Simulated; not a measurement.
# Which metal contacts 1T-HfS2? The Schottky-Mott estimate

If a metal and one layer of 1T-HfS2 lined up by their vacuum levels alone, the barrier for electrons would be the work function less the affinity, and that for holes the ionisation energy less the work function. What does that give for common contact metals?

How it was computed: unnamed code, plane waves with PAW datasets (the program's set soft_2), PBE. Layers: cell and atoms relaxed with a dispersion term, band edges read against the vacuum level. Here the gap is 1.21 eV, the ionisation energy 6.34 eV and the affinity 5.13 eV. Metals: relaxed slabs of 7 layers at the tabulated experimental lattice constant, Fermi-Dirac smearing of 0.1 eV, Ni with spin. Labels allow 0.1 eV either way.

What came out:

| metal | work function (eV) | barrier for electrons (eV) | barrier for holes (eV) | by the rule |
| --- | --- | --- | --- | --- |
| Sc(0001) | 3.59 | −1.54 | 2.75 | no barrier for electrons |
| Al(111) | 4.03 | −1.10 | 2.31 | no barrier for electrons |
| Hf(0001) | 4.33 | −0.80 | 2.01 | no barrier for electrons |
| Ti(0001) | 4.37 | −0.76 | 1.97 | no barrier for electrons |
| Ag(111) | 4.49 | −0.64 | 1.85 | no barrier for electrons |
| Mo(110) | 4.56 | −0.57 | 1.78 | no barrier for electrons |
| Cu(111) | 4.82 | −0.31 | 1.52 | no barrier for electrons |
| W(110) | 4.84 | −0.29 | 1.50 | no barrier for electrons |
| Ru(0001) | 5.01 | −0.12 | 1.33 | no barrier for electrons |
| Ni(111) | 5.06 | −0.07 | 1.28 | at the conduction edge |
| Pd(111) | 5.24 | 0.11 | 1.10 | favours electrons |
| Au(111) | 5.27 | 0.14 | 1.07 | favours electrons |
| Pt(111) | 5.71 | 0.58 | 0.63 | mid-gap |

What this shows: By the rule the Fermi level lies over the conduction edge for 10, inside the gap for 3 and under the valence edge for 0 of the 13 metals. The middle of the gap lies 5.73 eV under the vacuum level: metals with a smaller work function favour electrons, those with a larger one holes. Worked for Cu(111): 4.82 − 5.13 = −0.31 eV and 6.34 − 4.82 = 1.52 eV, which add up to the gap, 1.21 eV.

**Limits.** This is the limit without any interaction. A real contact lowers the metal's work function by compressing its electron tail, moves charge and can pin the Fermi level, so barriers at bonded contacts depend far less on the metal; van der Waals contacts come nearer to the rule. The layer is built from a prototype, and its stability was not tested. PBE gaps usually lie under quasiparticle gaps, which makes the two barriers together too small, and a missing barrier can be an artefact of that. Spin-orbit coupling is left out. The table is a selection: not every member that was run is listed.

Measured cost of this study's runs, whether or not they are used above, on shared hosts:

| run | level | formula | atoms | k-mesh | cutoff | hardware | runs | wall time |
| --- | --- | --- | --- | --- | --- | --- | --- | --- |
| cell relaxation | PBE-D3(BJ) | HfS2 | 3 | 12×12×1 | 420 eV | 2 threads of Intel Xeon Platinum 8488C (Sapphire Rapids) | 1 | 33 s |
| SCF, bands and DOS | PBE-D3(BJ) | HfS2 | 3 | 18×18×1 | 420 eV | 2 threads of Intel Xeon Platinum 8488C (Sapphire Rapids) | 1 | 12 s |
| SCF and bands | PBE-D3(BJ) | HfS2 | 3 | 18×18×1 | 420 eV | 2 threads of Intel Xeon Platinum 8488C (Sapphire Rapids) | 2 | 12 to 13 s each |
| SCF | PBE | Sc | 7 | 14×14×1 | 420 eV to 1350 eV | 2 threads of Intel Xeon 6975P-C (Granite Rapids) | 3 | 40 s to 3.2 min each |
| SCF | LDA | Sc | 7 | 14×14×1 | 420 eV to 1061.2 eV | 2 threads of Intel Xeon 6975P-C (Granite Rapids) | 2 | 42 s to 3.1 min each |
| SCF | PBEsol | Sc | 7 | 14×14×1 | 420 eV | 2 threads of Intel Xeon 6975P-C (Granite Rapids) | 1 | 42 s |
| SCF | RPBE | Sc | 7 | 14×14×1 | 420 eV | 2 threads of Intel Xeon 6975P-C (Granite Rapids) | 1 | 43 s |
| SCF | r2SCAN | Sc | 7 | 14×14×1 | 500 eV | 2 threads of Intel Xeon 6975P-C (Granite Rapids) | 1 | 67 s |
| relaxation of atoms | PBE | Sc | 7 | 14×14×1 | 420 eV | 2 threads of Intel Xeon 6975P-C (Granite Rapids) | 1 | 50 s |
| SCF | PBE | Al | 7 | 16×16×1 | 420 eV to 570 eV | 2 threads of Arm Neoverse V2 | 3 | 8.6 to 12 s each |
| SCF | LDA | Al | 7 | 16×16×1 | 420 eV to 598.7 eV | 2 threads of Arm Neoverse V2 | 2 | 8.1 to 12 s each |
| SCF | PBEsol | Al | 7 | 16×16×1 | 420 eV | 2 threads of Arm Neoverse V2 | 1 | 7.6 s |
| SCF | RPBE | Al | 7 | 16×16×1 | 420 eV | 2 threads of Arm Neoverse V2 | 1 | 7.6 s |
| SCF | r2SCAN | Al | 7 | 16×16×1 | 500 eV | 2 threads of Arm Neoverse V2 | 1 | 16 s |
| relaxation of atoms | PBE | Al | 7 | 16×16×1 | 420 eV | 2 threads of Arm Neoverse V2 | 1 | 13 s |
| SCF | PBE | Hf | 7 | 15×15×1 | 420 eV to 1230 eV | 4 threads of Intel Xeon 6975P-C (Granite Rapids) | 3 | 51 s to 2.9 min each |
| SCF | LDA | Hf | 7 | 15×15×1 | 420 eV to 789.1 eV | 4 threads of Intel Xeon 6975P-C (Granite Rapids) | 2 | 45 to 48 s each |
| SCF | PBEsol | Hf | 7 | 15×15×1 | 420 eV | 4 threads of Intel Xeon 6975P-C (Granite Rapids) | 1 | 49 s |
| SCF | RPBE | Hf | 7 | 15×15×1 | 420 eV | 4 threads of Intel Xeon 6975P-C (Granite Rapids) | 1 | 49 s |
| SCF | r2SCAN | Hf | 7 | 15×15×1 | 500 eV | 4 threads of Intel Xeon 6975P-C (Granite Rapids) | 1 | 85 s |
| relaxation of atoms | PBE | Hf | 7 | 15×15×1 | 420 eV | 4 threads of Intel Xeon 6975P-C (Granite Rapids) | 1 | 2.8 min |
| SCF | PBE, spin-orbit | Hf | 7 | 15×15×1 | 420 eV | 4 threads of Intel Xeon 6975P-C (Granite Rapids) | 1 | 5.3 min |
| SCF | PBE | Ti | 7 | 16×16×1 | 420 eV to 1230 eV | 2 threads of Arm Neoverse N1 | 3 | 63 s to 7.6 min each |
| SCF | LDA | Ti | 7 | 16×16×1 | 420 eV to 1142.9 eV | 2 threads of Arm Neoverse N1 | 2 | 63 s to 6.5 min each |
| SCF | PBEsol | Ti | 7 | 16×16×1 | 420 eV | 2 threads of Arm Neoverse N1 | 1 | 62 s |
| SCF | RPBE | Ti | 7 | 16×16×1 | 420 eV | 2 threads of Arm Neoverse N1 | 1 | 60 s |
| SCF | r2SCAN | Ti | 7 | 16×16×1 | 500 eV | 2 threads of Arm Neoverse N1 | 1 | 2.1 min |
| relaxation of atoms | PBE | Ti | 7 | 16×16×1 | 420 eV | 2 threads of Arm Neoverse N1 | 1 | 3.1 min |
| SCF | PBE | various | 7 | 16×16×1 to 18×18×1 | 420 eV to 1800 eV | 4 threads of Arm Neoverse N1 | 24 | 37 s to 23 min each |
| SCF | LDA | various | 7 | 16×16×1 to 18×18×1 | 420 eV to 1251.7 eV | 4 threads of Arm Neoverse N1 | 16 | 36 s to 5.9 min each |
| SCF | PBEsol | various | 7 | 16×16×1 to 18×18×1 | 420 eV | 4 threads of Arm Neoverse N1 | 8 | 37 s to 1.7 min each |
| SCF | RPBE | various | 7 | 16×16×1 to 18×18×1 | 420 eV | 4 threads of Arm Neoverse N1 | 8 | 36 s to 1.7 min each |
| SCF | r2SCAN | various | 7 | 16×16×1 to 18×18×1 | 500 eV | 4 threads of Arm Neoverse N1 | 8 | 73 s to 3.1 min each |
| relaxation of atoms | PBE | various | 7 | 16×16×1 to 18×18×1 | 420 eV | 4 threads of Arm Neoverse N1 | 8 | 82 s to 4.4 min each |
| SCF | PBE, spin-orbit | various | 7 | 16×16×1 to 17×17×1 | 420 eV | 4 threads of Arm Neoverse N1 | 7 | 4.8 to 13 min each |
| SCF | PBE, spin-polarised | Ni | 7 | 19×19×1 | 420 eV to 1400 eV | 4 threads of Arm Neoverse N1 | 2 | 2.9 to 15 min each |
| SCF | LDA, spin-polarised | Ni | 7 | 19×19×1 | 420 eV to 1333.4 eV | 4 threads of Arm Neoverse N1 | 2 | 3.7 to 14 min each |
| SCF | PBEsol, spin-polarised | Ni | 7 | 19×19×1 | 420 eV | 4 threads of Arm Neoverse N1 | 1 | 2.9 min |
| SCF | RPBE, spin-polarised | Ni | 7 | 19×19×1 | 420 eV | 4 threads of Arm Neoverse N1 | 1 | 2.8 min |
| SCF | r2SCAN, spin-polarised | Ni | 7 | 19×19×1 | 500 eV | 4 threads of Arm Neoverse N1 | 1 | 34 min |
| relaxation of atoms | PBE, spin-polarised | Ni | 7 | 19×19×1 | 420 eV | 4 threads of Arm Neoverse N1 | 1 | 4.9 min |
